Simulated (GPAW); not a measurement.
Records of electronic-structure calculations.

## 1T-FeBrI monolayer: simulated STM images

The cell holds 3 atoms: 1 I, 1 Fe and 1 Br. Cell: a = 3.902 Å, b = 3.902 Å, c = 19.096 Å, α = 90.0°, β = 90.0°, γ = 120.0°. Vacuum lies along c.

```
I Fe Br
1.0
     3.90176    0.00000    0.00000
    -1.95089    3.37903    0.00000
     0.00000    0.00000   19.09560
I Fe Br
1 1 1
Direct
  0.66667 0.33333 0.41894
  0.00000 0.00000 0.50662
  0.33333 0.66667 0.58106
```

```yaml
method: GPAW, PAW setups; slab in vacuum (and 1 further level or step)
program: GPAW 26.7.0
settings_of_one_run: mode pw, cutoff 400 eV, PBE, k mesh (9, 9), fermi-dirac smearing, smearing width 0.05 eV, nbands 160, dipole on, probe 5.8 Å, height 3.5 Å, vac 8 Å, STM (-2, -1, 1.5) V, collinear spin, starting moments 0 4 0 μB
cost: 2 runs, 15 min in all on 1 thread of AMD EPYC 7R32 (Zen 2), shared host (the runs of this entry)
notes: The images are of Tersoff-Hamann type: an s-wave tip, no tip-sample forces, heights closer than in a microscope. The relaxation of atoms and cell ran in a fully periodic cell without the dipole layer, so the atoms of this polar layer felt a small spurious field. One magnetic start was tried; another order may lie lower. The layer’s cell and atoms come from the relaxation; spin-orbit coupling and temperature are left out.
work_function_upper_and_lower_face: 5.235 and 4.856 eV
dipole_along_the_normal: -0.0277 e Å
corrugation_at_minus_2_v: 0.385 Å
corrugation_at_minus_1_v: 0.270 Å
corrugation_at_1p5_v: 0.275 Å
```

The corrugation at constant current is largest at -2 V, where the tip height varies by 0.38 Å over the cell. Negative sample bias images filled states, positive bias empty ones. The two faces differ by 0.38 eV, the step that the slab's dipole makes (e p/(ε0 A) gives 0.38 eV), so the dipole layer is needed.

[Logs are printed without paths, hosts, clocks, repeated set-up lines and the standing remarks that a program may print on its own settings, such as how far it seeks lower states.]

[Hosts, paths, dates, database ids (printed as entryN), source tags and the programs' standing remarks are cut or masked in the printed files.]
